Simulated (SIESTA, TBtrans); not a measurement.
# Transport through 13 atomic layers of AlAs(001), As-terminated, between Au(100) leads (relaxed at zero bias, lead layers held), part 2 of 3

A study of how the conductance of 13 atomic layers of AlAs(001), As-terminated, between Au(100) leads (relaxed at zero bias, lead layers held) changes with the level of theory. The current runs along the third cell vector; the first and last atoms are layers of the leads.

SIESTA 5.4.2 and TBtrans 5.4.2; PBE, numerical atomic orbitals (DZP), PseudoDojo norm-conserving files converted to PSML; other levels are named step by step (the session's first sound run).

So far. Step 2 (Relaxing the channel): The path lists 8 of the run's 9 geometries; the energy of the last one is missing from the table. From the first geometry to the last the energy changes by -0.370 eV. Step 3 (Bulk run of the lead): SIESTA lists orbital radii in bohr. The longest on the lead's atoms, 6.13 bohr, is 3.24 Å, so two such orbitals overlap up to 6.49 Å; the nearest atoms of layers two apart are 10.63 Å apart.

### 4. Self-consistent junction, 0 V, case PBE, DZP, periodic

This step: PBE, numerical atomic orbitals (DZP), PseudoDojo norm-conserving files converted to PSML; periodic run of the junction (SIESTA 5.4.2).

System of this step: 13 atomic layers of AlAs(001), As-terminated, between Au(100) leads as built, then relaxed. The cell holds 39 atoms: 26 Au, 7 As and 6 Al. Its edges and angles: a = 4.170 Å, b = 4.170 Å, c = 44.964 Å, α = 90.0°, β = 90.0°, γ = 90.0°. Regions: left electrode layer, 8 atoms (8 Au); scattering region, 23 atoms (10 Au, 7 As and 6 Al); right electrode layer, 8 atoms (8 Au). The structure's axis is c.

The junction runs as a periodic cell, and its Hamiltonian is saved for the transmission.

DEV.fdf reads:

```
SystemLabel DEV
NumberOfAtoms 39
NumberOfSpecies 3
%block ChemicalSpeciesLabel
  1 79 Au
  2 33 As
  3 13 Al
%endblock ChemicalSpeciesLabel
LatticeConstant 1.0 Ang
%block LatticeVectors
  4.170000 0.000000 0.000000
  0.000000 4.170000 0.000000
  0.000000 0.000000 44.964411
%endblock LatticeVectors
AtomicCoordinatesFormat Ang
%block AtomicCoordinatesAndAtomicSpecies
  0.000000 0.000000 1.042500 1
  2.085000 2.085000 1.042500 1
  2.085000 0.000000 3.127500 1
  0.000000 2.085000 3.127500 1
  0.000000 0.000000 5.212500 1
  2.085000 2.085000 5.212500 1
  2.085000 0.000000 7.297500 1
  0.000000 2.085000 7.297500 1
  0.000000 -0.000000 9.334227 1
  2.085000 2.085000 9.311717 1
  2.085000 -0.000000 11.263289 1
  0.000000 2.085000 11.542744 1
  0.000000 0.000000 13.181744 2
  2.085000 0.000000 14.524636 3
  2.085000 2.085000 15.879993 2
  -0.000000 2.085000 17.265772 3
  -0.000000 -0.000000 18.656875 2
  2.085000 -0.000000 20.048935 3
  2.085000 2.085000 21.444839 2
  0.000000 2.085000 22.837171 3
  -0.000000 -0.000000 24.227302 2
  2.085000 0.000000 25.614122 3
  2.085000 2.085000 26.995307 2
  -0.000000 2.085000 28.351883 3
  -0.000000 0.000000 29.693472 2
  2.085000 0.000000 31.339916 1
  -0.000000 2.085000 31.621620 1
  0.000000 -0.000000 33.561204 1
  2.085000 2.085000 33.582516 1
  2.085000 -0.000000 35.619750 1
  -0.000000 2.085000 35.621127 1
  0.000000 0.000000 37.666911 1
  2.085000 2.085000 37.666911 1
  2.085000 0.000000 39.751911 1
  0.000000 2.085000 39.751911 1
  0.000000 0.000000 41.836911 1
  2.085000 2.085000 41.836911 1
  2.085000 0.000000 43.921911 1
  0.000000 2.085000 43.921911 1
%endblock AtomicCoordinatesAndAtomicSpecies
XC.Functional GGA
XC.Authors PBE
PAO.BasisSize DZP
PAO.EnergyShift 0.01 Ry
PAO.SplitNorm 0.15
Mesh.Cutoff 300 Ry
ElectronicTemperature 300 K
Spin non-polarized
MaxSCFIterations 200
SCF.MustConverge true
SCF.DM.Tolerance 0.0001
SCF.H.Tolerance 0.001 eV
SCF.Mixer.Method Pulay
SCF.Mixer.Weight 0.05
SCF.Mixer.History 10
WriteMullikenPop 1
%block kgrid.MonkhorstPack
  6 0 0 0.0
  0 6 0 0.0
  0 0 2 0.0
%endblock kgrid.MonkhorstPack
%block TS.Elecs
  Left
  Right
%endblock TS.Elecs
%block TS.Elec.Left
  HS ELEC.TSHS
  DM-init bulk
  chemical-potential Left
  semi-inf-direction -A3
  electrode-position 1
  bulk true
  Eta 0.0001 eV
  Out-of-core true
  tbt.Out-of-core false
%endblock TS.Elec.Left
%block TS.Elec.Right
  HS ELEC.TSHS
  DM-init bulk
  chemical-potential Right
  semi-inf-direction +A3
  electrode-position end -1
  bulk true
  Eta 0.0001 eV
  Out-of-core true
  tbt.Out-of-core false
%endblock TS.Elec.Right
%block TS.ChemPots
  Left
  Right
%endblock TS.ChemPots
%block TS.ChemPot.Left
  mu V/2
  contour.eq
    begin
      C-Left
      T-Left
    end
%endblock TS.ChemPot.Left
%block TS.Contour.C-Left
  part circle
  from -130.0 eV + V/2 to -10 kT + V/2
  points 40
  method g-legendre
%endblock TS.Contour.C-Left
%block TS.Contour.T-Left
  part tail
  from prev to inf
  points 10
  method g-fermi
%endblock TS.Contour.T-Left
%block TS.ChemPot.Right
  mu -V/2
  contour.eq
    begin
      C-Right
      T-Right
    end
%endblock TS.ChemPot.Right
%block TS.Contour.C-Right
  part circle
  from -130.0 eV - V/2 to -10 kT - V/2
  points 40
  method g-legendre
%endblock TS.Contour.C-Right
%block TS.Contour.T-Right
  part tail
  from prev to inf
  points 10
  method g-fermi
%endblock TS.Contour.T-Right
TS.Elecs.Neglect.Principal true
TS.Contours.Eq.Pole 2.5 eV
%block TS.Contours.nEq
  neq
%endblock TS.Contours.nEq
%block TS.Contour.nEq.neq
  part line
  from -|V|/2 - 5 kT to |V|/2 + 5 kT
  delta 0.02 eV
  method mid-rule
%endblock TS.Contour.nEq.neq
Diag.ParallelOverK true
SaveElectrostaticPotential true
DM.UseSaveDM true
SolutionMethod diagon
TS.HS.Save true
```

On the command line:

```console
OMP_NUM_THREADS=1 mpirun -n 4 siesta DEV.fdf > periodic.scf0.out
```

Output:

```text
[set-up: chosen lines alone; mixer, timer, moment and ruler lines and repeats of a warning are left out throughout]
                           *  WELCOME TO SIESTA  *
reinit: Reading from file DEV.fdf
reinit: System Label: DEV
Semicore shell(s) with  8 electrons included in the valence for Au
Semicore shell(s) with 10 electrons included in the valence for As
# WARNING: This information might be incomplete!
siesta: System type = bulk
initatomlists: Number of atoms, orbitals, and projectors:     39   698   884
redata: Spin configuration                          = none
redata: Mesh Cutoff                                 =   300.0000 Ry
redata: Max. number of SCF Iter                     =      200
Total number of electrons:   617.000000
siesta: k-grid: Number of k-points = 46
Attempting to read DM from file... Failed...
InitMesh: MESH = 48 x 48 x 480 = 1105920
InitMesh: Mesh cutoff (required, used) =   300.000   314.954 Ry
[...]
iscf     Eharris(eV)        E_KS(eV)     FreeEng(eV)     dDmax    Ef(eV) dHmax(eV)
   scf:    1  -106996.494192  -119256.314309  -119256.430399  1.700421 -0.412245546.308132
   scf:    2   432490.207322    41942.735988    41942.714626 25.663674 -3.858535**********
   scf:    3  -138361.120087  -121214.278726  -121214.330597 25.921206 -1.303930471.291928
   scf:    4  -126201.203021  -125258.253428  -125258.278599  3.807054 -1.718837 72.532171
   scf:    5  -125330.671908  -125327.540619  -125327.564318  0.228011 -1.740955 37.892935
   scf:    6  -125348.857435  -125347.961925  -125347.986019  0.091148 -1.749787 16.715510
   scf:    7  -125386.791746  -125369.294758  -125369.312278  0.168415 -1.829230  8.319265
   scf:    8  -125399.436894  -125387.396922  -125387.412948  0.227328 -1.962798  9.181305
   scf:    9  -125390.026738  -125391.194307  -125391.214518  0.206005 -2.135246 14.972157
   scf:   10  -125396.030572  -125393.934258  -125393.952932  0.029807 -2.233430  9.326558
   scf:   11  -125395.447205  -125395.614730  -125395.629745  0.039012 -2.424032  1.082061
   scf:   12  -125395.607151  -125395.620274  -125395.635651  0.009982 -2.448452  1.628009
   scf:   13  -125395.661649  -125395.644105  -125395.659706  0.003479 -2.442471  1.051952
   scf:   14  -125395.647189  -125395.646777  -125395.662539  0.003766 -2.452704  1.011733
   scf:   15  -125395.664937  -125395.657895  -125395.673783  0.001403 -2.446075  0.540748
   scf:   16  -125395.662589  -125395.662132  -125395.678222  0.003466 -2.449533  0.101157
   scf:   17  -125395.662958  -125395.662933  -125395.679038  0.003203 -2.456840  0.213779
   scf:   18  -125395.664173  -125395.663730  -125395.679795  0.000705 -2.459477  0.082139
   scf:   19  -125395.664066  -125395.663922  -125395.679962  0.000960 -2.461607  0.040007
   scf:   20  -125395.664100  -125395.664073  -125395.680077  0.001195 -2.463520  0.057132
   scf:   21  -125395.664115  -125395.664109  -125395.680120  0.000476 -2.463137  0.012247
   scf:   22  -125395.664185  -125395.664151  -125395.680149  0.000649 -2.463319  0.006188
   scf:   23  -125395.664157  -125395.664154  -125395.680152  0.000177 -2.463365  0.003477
   scf:   24  -125395.664160  -125395.664157  -125395.680153  0.000046 -2.463372  0.002042
   scf:   25  -125395.664163  -125395.664160  -125395.680155  0.000101 -2.463400  0.001599
   scf:   26  -125395.664168  -125395.664164  -125395.680156  0.000144 -2.463387  0.001030
   scf:   27  -125395.664167  -125395.664166  -125395.680156  0.000076 -2.463419  0.000741
SCF Convergence by DM+H criterion
max |DM_out - DM_in|         :     0.0000758325
max |H_out - H_in|      (eV) :     0.0007408968
SCF cycle converged after 27 iterations
[...]
siesta: E_KS(eV) =          -125395.6642
[...]
Max    0.303449    constrained
[...]
siesta: Final energy (eV):
siesta:  Band Struct. =  -19799.538354
siesta:       Kinetic =   44720.763262
siesta:       Hartree =  338091.241591
siesta:         Edftu =       0.000000
siesta:       Eso     =       0.000000
siesta:    Ext. field =       0.000000
siesta:         Exch. =  -21794.490579
siesta:         Corr. =   -1326.434224
siesta:     Bulk bias =       0.000000
siesta:   Exch.-corr. =  -23120.924803
siesta:  Ion-electron = -724252.804100
siesta:       Ion-ion =  239166.059884
siesta:       Ekinion =       0.000000
siesta: D3 dispersion =       0.000000
siesta:         Total = -125395.664166
siesta:         Fermi =      -2.463419
[...]
WARNING: BASIS_ENTHALPY and BASIS_HARRIS_ENTHALPY files are deprecated. They will be removed in future releases.
[...]
Job completed
Job completed
```

Run time: 7.5 min. Hardware: 4 MPI ranks of Arm Neoverse V2, shared host; peak memory 1.6 GiB.

Numbers from this step:

- free energy: -125395.6802 eV
- Fermi energy: -2.463 eV
- orbitals: 698
- lead step: -0.02112 eV

This run is periodic; the leads' self-energies come in only at the next step. Counted from each run's Fermi level, the end layer's on-site energies lie 0.021 eV from those of the bulk electrode, a small step on average.

### 5. T(E) at 0 V, case PBE, DZP, periodic

This step: PBE, numerical atomic orbitals (DZP), PseudoDojo norm-conserving files converted to PSML; Hamiltonian of the periodic cell between leads' self-energies (TBtrans 5.4.2).

T(E) comes from the Green function of the saved Hamiltonian with both leads attached, energy by energy.

TBT.fdf reads:

```
TS.Voltage 0 eV
TBT.HS DEV.TSHS
%block TBT.k
  12 0 0 0.0
  0 12 0 0.0
  0 0 1 0.0
%endblock TBT.k
%block TBT.Contour.line
  from -1.02 eV to 1.02 eV
  delta 0.04 eV
  method mid-rule
%endblock TBT.Contour.line
TBT.T.Bulk true
TBT.DOS.Gf true
TBT.T.Eig 0
TBT.Elecs.Eta 0.0001 eV
%include DEV.fdf
```

On the command line:

```console
OMP_NUM_THREADS=1 mpirun -n 4 tbtrans TBT.fdf > periodic.tbt0.out
```

Output:

```text
[set-up: chosen lines alone; mixer, timer, moment and ruler lines and repeats of a warning are left out throughout]
                           *  WELCOME TO TBtrans  *
reinit: Reading from file TBT.fdf
reinit: System Label: DEV
tbt: Number of transport k-points = 74
tbt: Electronic temperature (reference)             =  300.0000 K
tbt: No applied bias
tbt:           >> Electrodes <<
tbt: >> Left
tbt:   Chemical shift                               =    0.000000 eV
tbt:   Electronic temperature                       =  300.000000 K
tbt:   Electrode self-energy imaginary Eta          =  0.1000E-03 eV
tbt: >> Right
tbt:   Chemical shift                               =    0.000000 eV
tbt:   Electronic temperature                       =  300.000000 K
tbt:   Electrode self-energy imaginary Eta          =  0.1000E-03 eV
ts:              >> TBtrans contour <<
 Left principal cell is perfect!
 Right principal cell is perfect!
Region (23): [A]-device
  [ 9 -- 31 ]
  [ 1 -- 8 ]
  [ 9 -- 14 ]
  [ 32 -- 39 ]
  [ 25 -- 31 ]
Region (5): [TRI] device region
tbt: [memory] sum of electrode and sparse: 12.437 MB
tbt: Estimated file size of DEV.TBT.nc: 10.102 MB
[...]
Currents (ensure entire Fermi function window):
Left -> Right, V [V] / I [A]:  0.00000     V /  0.00000     A
Left -> Right, V [V] / P [W]:  0.00000     V /  0.00000     W
```

Wall time 5.3 min (4 MPI ranks); peak memory 0.23 GiB.

Numbers from this step:

- transmission at the Fermi level: 0.002395
- open channels of the lead: 1.923
- conductance: 0.002670 G₀
- conductance per area: 1.19e12 S/m²

One spin. The transmission by energy, zero at the Fermi level:

| energy (eV) | transmission |
| --- | --- |
| -1.000 | 0.0202 |
| -0.960 | 0.0100 |
| -0.880 | 0.00696 |
| -0.840 | 0.00720 |
| -0.800 | 0.00715 |
| -0.720 | 0.00708 |
| -0.680 | 0.00687 |
| -0.640 | 0.00621 |
| -0.560 | 0.00444 |
| -0.520 | 0.00398 |
| -0.440 | 0.00425 |
| -0.400 | 0.00537 |
| -0.360 | 0.0174 |
| -0.280 | 0.00960 |
| -0.240 | 0.0244 |
| -0.200 | 0.0164 |
| -0.120 | 0.00238 |
| -0.080 | 0.00241 |
| -0.040 | 0.00389 |
| 0.000 | 0.00240 |
| 0.040 | 0.00220 |
| 0.080 | 0.00220 |
| 0.120 | 0.00281 |
| 0.200 | 0.00241 |
| 0.240 | 0.00322 |
| 0.280 | 0.00318 |
| 0.360 | 0.00324 |
| 0.400 | 0.00308 |
| 0.440 | 0.00316 |
| 0.520 | 0.00365 |
| 0.560 | 0.00408 |
| 0.640 | 0.00581 |
| 0.680 | 0.00940 |
| 0.720 | 0.00796 |
| 0.800 | 0.0142 |
| 0.840 | 0.0189 |
| 0.880 | 0.0186 |
| 0.960 | 0.0200 |
| 1.000 | 0.0190 |

At the mean Fermi level; k in fractions of b1, b2. Transmission by k, the first 40 of 74 rows:

| k1 | k2 | weight | t |
| --- | --- | --- | --- |
| -0.4167 | 0 | 0.01389 | 0.01008 |
| -0.3333 | 0 | 0.01389 | 0.007799 |
| -0.25 | 0 | 0.01389 | 0.00732 |
| -0.1667 | 0 | 0.01389 | 0.004432 |
| -0.08333 | 0 | 0.01389 | 0.007456 |
| 0 | 0 | 0.006944 | 0.08068 |
| 0.5 | 0 | 0.006944 | 0.01431 |
| -0.4167 | 0.08333 | 0.01389 | 0.001006 |
| -0.3333 | 0.08333 | 0.01389 | 7.84e-4 |
| -0.25 | 0.08333 | 0.01389 | 6.77e-4 |
| -0.1667 | 0.08333 | 0.01389 | 0.005953 |
| -0.08333 | 0.08333 | 0.01389 | 9.53e-5 |
| 0 | 0.08333 | 0.01389 | 0.007371 |
| 0.08333 | 0.08333 | 0.01389 | 9.53e-5 |
| 0.1667 | 0.08333 | 0.01389 | 0.005953 |
| 0.25 | 0.08333 | 0.01389 | 6.77e-4 |
| 0.3333 | 0.08333 | 0.01389 | 7.84e-4 |
| 0.4167 | 0.08333 | 0.01389 | 0.001006 |
| 0.5 | 0.08333 | 0.01389 | 0.001402 |
| -0.4167 | 0.1667 | 0.01389 | 1.91e-4 |
| -0.3333 | 0.1667 | 0.01389 | 9.78e-5 |
| -0.25 | 0.1667 | 0.01389 | 1.13e-4 |
| -0.1667 | 0.1667 | 0.01389 | 1.04e-5 |
| -0.08333 | 0.1667 | 0.01389 | 0.007562 |
| 0 | 0.1667 | 0.01389 | 0.004447 |
| 0.08333 | 0.1667 | 0.01389 | 0.007562 |
| 0.1667 | 0.1667 | 0.01389 | 1.04e-5 |
| 0.25 | 0.1667 | 0.01389 | 1.13e-4 |
| 0.3333 | 0.1667 | 0.01389 | 9.78e-5 |
| 0.4167 | 0.1667 | 0.01389 | 1.91e-4 |
| 0.5 | 0.1667 | 0.01389 | 2.03e-4 |
| -0.4167 | 0.25 | 0.01389 | 4.81e-5 |
| -0.3333 | 0.25 | 0.01389 | 2.67e-5 |
| -0.25 | 0.25 | 0.01389 | 6.14e-6 |
| -0.1667 | 0.25 | 0.01389 | 1.12e-4 |
| -0.08333 | 0.25 | 0.01389 | 6.62e-4 |
| 0 | 0.25 | 0.01389 | 0.007076 |
| 0.08333 | 0.25 | 0.01389 | 6.62e-4 |
| 0.1667 | 0.25 | 0.01389 | 1.12e-4 |
| 0.25 | 0.25 | 0.01389 | 6.14e-6 |

Mulliken DOS an atom, one spin over height of the atomic layer and energy from the Fermi level.

Ten even steps from '_' (0.00 states/eV) to '@' (0.85 states/eV), each cell a mean:
```
........__________________..........
........__________________..........
......______________________........
......______________________........
......______________________........
......______________________........
......______________________........
....--..__________________..--**@@%%
....--..__________________..--++%%##
....::______________________::......
......______________________........
....::______________________--......
....::______________________::......
..::::______________________--::....
..::::______________________::::....
....::______________________::......
....::______________________::......
......______________________::......
....::______________________::......
..::::______________________::::....
..::::______________________::::....
....::______________________::......
```
Columns: height of the atomic layer (Å) from 9.32 to 35.6 (not evenly spaced); rows upwards: energy from the Fermi level (eV) from -1 to 1.

One spin. Open channels of the lead against energy, zero at the Fermi level:

energy (eV), open channels of the lead and a bar from the least value:
```
   -1.000       1.62 ###
   -0.960       1.62 ###
   -0.880       1.56 
   -0.840       1.62 ###
   -0.800       1.62 ###
   -0.720       1.67 ######
   -0.680       1.67 ######
   -0.640       1.70 #######
   -0.560       1.70 #######
   -0.520       1.76 ##########
   -0.440       1.78 ###########
   -0.400       1.78 ###########
   -0.360       1.78 ###########
   -0.280       1.81 #############
   -0.240       1.81 #############
   -0.200       1.81 #############
   -0.120       1.87 ################
   -0.080       1.92 ###################
   -0.040       1.92 ###################
    0.000       1.92 ###################
    0.040       1.92 ###################
    0.080       1.87 ################
    0.120       1.87 ################
    0.200       1.92 ###################
    0.240       1.92 ###################
    0.280       1.92 ###################
    0.360       1.98 #####################
    0.400       1.98 #####################
    0.440       1.98 #####################
    0.520       1.92 ###################
    0.560       1.98 #####################
    0.640       1.98 #####################
    0.680       1.98 #####################
    0.720       2.01 #######################
    0.800       2.06 ##########################
    0.840       2.06 ##########################
    0.880       2.06 ##########################
    0.960       2.09 ###########################
    1.000       2.15 ##############################
```

One spin; device region. Density of states, device against energy, zero at the Fermi level; read off at these points:

energy (eV), density of states, device (states/eV) and a bar from the least value:
```
   -1.000        2.6 ##
   -0.960        2.5 #
   -0.880        2.3 #
   -0.840        3.1 ###
   -0.800        2.4 #
   -0.720        2.1 #
   -0.680        2.1 #
   -0.640        2.1 #
   -0.560        2.0 
   -0.520        2.0 #
   -0.440        2.3 #
   -0.400        2.4 #
   -0.360        2.6 ##
   -0.280        2.6 ##
   -0.240        2.4 #
   -0.200        2.5 #
   -0.120        2.1 #
   -0.080        2.2 #
   -0.040        2.7 ##
    0.000        2.0 
    0.040        1.9 
    0.080        1.9 
    0.120        2.4 #
    0.200        2.0 #
    0.240        2.6 ##
    0.280       17.0 ##############################
    0.360        2.1 #
    0.400        1.9 
    0.440        1.8 
    0.520        1.7 
    0.560        1.7 
    0.640        1.7 
    0.680        2.1 #
    0.720        1.8 
    0.800        1.8 
    0.840        2.0 #
    0.880        2.0 #
    0.960        2.0 #
    1.000        2.0
```

The conductance is 0.00267 G0. That is a thermal mean; T at the Fermi level itself gives 0.00240 G0, and T(E) is not smooth near it. By hand: With G0 = 2e²/h = 77.48 µS, G = 0.00267 × 77.48 µS = 0.207 µS, a resistance of 4.83 MΩ a cell. Per area that is a resistance of 0.840 Ω µm². The largest transmission lies at normal incidence, 0.081.

(Continued in part 3 of 3.)

[Logs are printed without paths, hosts, clocks, repeated set-up lines and the standing remarks that a program may print on its own settings, such as how far it seeks lower states.]

[Hosts, paths, dates, database ids (printed as entryN), source tags and the programs' standing remarks are cut or masked in the printed files.]

[The hand estimate by Mott's formula is printed only where it lies within 25 % of the full integral.]
